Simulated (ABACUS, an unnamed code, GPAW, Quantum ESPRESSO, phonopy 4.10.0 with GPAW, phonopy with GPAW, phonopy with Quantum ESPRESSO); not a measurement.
# SrZrTe3 (Pm-3m): zone-centre modes from displaced atoms, part 2 of 2

Wanted: relaxed cell and Γ modes of SrZrTe3 (Pm-3m), from more than one program.

Quantum ESPRESSO 7.5; DFT LDA, scalar-relativistic, plane waves, JTH PAW pseudopotentials (first level; the others are named where they enter).

So far. Step 7 (Forces on displaced atoms, GPAW LDA (own cell)): The largest force components lie between 0.010 and 0.093 eV/Å. Step 8 (Force constants by phonopy, GPAW LDA (own cell)): The highest optical mode goes from 222 cm⁻¹ in the first level to 219 cm⁻¹, in a cell 0.6 % smaller.

The structure was built from a prototype and need not be the compound's stable phase.

## 9. The two compared: Quantum ESPRESSO LDA JTH PAW 40 (own cell) and GPAW LDA 500 (own cell) (continued)

Optical modes, paired by symmetry label. Frequencies side by side, by row:

| q (reciprocal lattice) | mode | Quantum ESPRESSO LDA JTH PAW 40 (own cell) (cm⁻¹) | GPAW LDA 500 (own cell) (cm⁻¹) |
| --- | --- | --- | --- |
| 0 0 0 | 1 | -62.49 | -61.02 |
| 0 0 0 | 2 | -62.49 | -61.02 |
| 0 0 0 | 3 | -62.49 | -61.02 |
| 0 0 0 | 4 | -43.82 | -43.57 |
| 0 0 0 | 5 | -43.82 | -43.57 |
| 0 0 0 | 6 | -43.82 | -43.57 |
| 0 0 0 | 10 | 29.66 | 26.62 |
| 0 0 0 | 11 | 29.66 | 26.62 |
| 0 0 0 | 12 | 29.66 | 26.62 |
| 0 0 0 | 13 | 222.2 | 219 |
| 0 0 0 | 14 | 222.2 | 219 |
| 0 0 0 | 15 | 222.2 | 219 |

The largest difference on the solved modes is 3.2 cm⁻¹, 1.4 % of the first level's highest frequency, on a mode that goes from 222 to 219 cm⁻¹.

## 10. Relaxing the cell, ABACUS LDA

A level has its own equilibrium cell, which is sought here; levels that aren't relaxed below take the first one's cell. Plane waves with PseudoDojo NC potentials: the basis doesn't move with the atoms and converges with the cutoff.

This step: DFT LDA, scalar-relativistic, plane waves, PseudoDojo norm-conserving pseudopotentials (ABACUS 3.10.1).

The input, relax.py:

```python
import os
import numpy as np
from ase.io import read, write
import re
import subprocess
from ase.calculators.calculator import Calculator, all_changes
from ase.data import atomic_masses, atomic_numbers
from ase.units import Bohr, GPa
from ase.constraints import FixSymmetry
from ase.optimize import BFGS
from ase.filters import FrechetCellFilter

INPUT = """INPUT_PARAMETERS
calculation scf
basis_type pw
dft_functional lda
ecutwfc 86.0
pseudo_dir ../pseudo
smearing_method fd
smearing_sigma 0.00735
scf_thr 1e-10
scf_nmax 200
mixing_type broyden
mixing_beta 0.5
symmetry 1
cal_force 1
cal_stress 1
"""
KPT = "K_POINTS\n0\nGamma\n6 6 6 0 0 0\n"


class Abacus(Calculator):
    implemented_properties = ['energy', 'free_energy', 'forces', 'stress']

    def calculate(self, atoms=None, properties=None, system_changes=all_changes):
        super().calculate(atoms, properties, system_changes)
        a, d = self.atoms, self.directory
        elements = list(dict.fromkeys(a.symbols))
        stru = 'ATOMIC_SPECIES\n' + ''.join(f'{e} {atomic_masses[atomic_numbers[e]]:.4f} {e}.upf\n' for e in elements)
        stru += f'\nLATTICE_CONSTANT\n{1 / Bohr:.10f}\n\nLATTICE_VECTORS\n' + ''.join('%.10f %.10f %.10f\n' % tuple(v) for v in a.cell)
        stru += '\nATOMIC_POSITIONS\nDirect\n'
        for e in elements:
            x = a.get_scaled_positions(wrap=False)[a.symbols == e]
            stru += f'\n{e}\n0.0\n{len(x)}\n' + ''.join('%.10f %.10f %.10f 1 1 1\n' % tuple(v) for v in x)
        os.makedirs(d, exist_ok=True)
        for name, text in (('INPUT', INPUT), ('KPT', KPT), ('STRU', stru)):
            open(f'{d}/{name}', 'w').write(text)
        subprocess.run('abacus > abacus.out', shell=True, cwd=d, check=True)
        log = open(f'{d}/OUT.ABACUS/running_scf.log').read()
        if 'convergence has not been achieved' in log:
            raise RuntimeError('SCF not converged')
        rows = lambda head, n, k: np.array([l.split()[-3:] for l in log.split(head)[-1].split('\n') if len(l.split()) == k and re.search(r'\d\.\d', l)][:n], float)
        self.results['energy'] = self.results['free_energy'] = float(re.findall(r'!FINAL_ETOT_IS\s+(\S+)', log)[-1])
        self.results['forces'] = rows('TOTAL-FORCE (eV/Angstrom)', len(a), 4)
        if 'TOTAL-STRESS' in log:
            self.results['stress'] = -rows('TOTAL-STRESS (KBAR)', 3, 3).flat[[0, 4, 8, 5, 2, 1]] * 0.1 * GPa


def calculator(label):
    return Abacus(directory=label)

atoms = read('POSCAR')
atoms.set_constraint(FixSymmetry(atoms, symprec=1e-3))
atoms.calc = calculator('relax')
opt = BFGS(FrechetCellFilter(atoms), trajectory='relax.traj')
if not opt.run(fmax=0.002, steps=80):
    raise RuntimeError('relaxation not converged')
print('cell', atoms.cell.cellpar().round(4), 'volume per atom', round(atoms.get_volume() / len(atoms), 4))
```

The input, POSCAR:

```
Sr Zr Te
 1.0000000000000000
     5.5203716000000007    0.0000000000000000    0.0000000000000000
     0.0000000000000000    5.5203716000000007    0.0000000000000000
     0.0000000000000000    0.0000000000000000    5.5203716000000007
 Sr  Zr  Te 
   1   1   3
Direct
  0.0000000000000000  0.0000000000000000  0.0000000000000000
  0.5000000000000000  0.5000000000000000  0.5000000000000000
  0.5000000000000000  0.5000000000000000  0.0000000000000000
  0.5000000000000000  0.0000000000000000  0.5000000000000000
  0.0000000000000000  0.5000000000000000  0.5000000000000000
```

Launch:

```sh
OMP_NUM_THREADS=2 python relax.py
```

The run was cut off at its time limit.

The time allotted to this level ran out, so this level gives no phonons.

## 11. The ladder

Results are set side by side.

Optical modes at the zone centre, no LO-TO term. Levels:

| level | volume (Å³/atom) | highest (cm⁻¹) | median (cm⁻¹) | lowest optical (cm⁻¹) | imaginary modes |
| --- | --- | --- | --- | --- | --- |
| Quantum ESPRESSO LDA JTH PAW 40 (own cell) | 33.65 | 222.2 | -7.1 | -62.5 | 6 |
| GPAW LDA 500 (own cell) | 33.45 | 219 | -8.5 | -61 | 6 |

The highest mode spans 219.0 to 222.2 cm⁻¹ over the rows.

## 12. Summary of results

```yaml
space_group_after_relaxation: Pm-3m
highest_and_lowest_optical_mode_quantum_espresso_lda_jth_paw_40_own_cell: 222 and -62 cm⁻¹
highest_and_lowest_optical_mode_gpaw_lda_500_own_cell: 219 and -61 cm⁻¹
highest_optical_zone_centre_mode_no_lo_to_term_first_level: 222.2 cm⁻¹
```

What this shows: With Quantum ESPRESSO LDA the optical modes of SrZrTe3 at the zone centre run from 62i to 222 cm⁻¹, so the structure is a saddle point at this level. Each in its own relaxed cell, GPAW LDA 500 misses Quantum ESPRESSO LDA JTH PAW 40 by 1.0 % of its highest frequency (root mean square). Imaginary modes count as negative numbers here; near zero a small change of the force constants moves a frequency far, so these shares overstate differences in soft modes and another measure could rank the levels otherwise. No phonons were obtained from ABACUS LDA. Every level has imaginary modes at the zone centre, so this structure is a saddle point. These are harmonic frequencies at zero temperature: anharmonic shifts and linewidths and thermal expansion are left out. Spin-orbit coupling is left out, which can matter for the heavy elements here. In a metal the frequencies hang on the k mesh and the smearing, most of all near Kohn anomalies. The unnamed code's run uses PAW files made for PBE under another functional. The structure is a hypothetical one, built on a prototype. The electrons are smeared by 0.1 eV in the forces, which acts like an electron temperature; in a metal or semimetal, modes can move by several per cent with it and with the k mesh.

[Host names and launcher messages were left out of these logs when they were recorded.]

[Logs are printed without paths, hosts, clocks, repeated set-up lines and the standing remarks that a program may print on its own settings, such as how far it seeks lower states.]

[Hosts, paths, dates, database ids (printed as entryN), source tags and the programs' standing remarks are cut or masked in the printed files.]
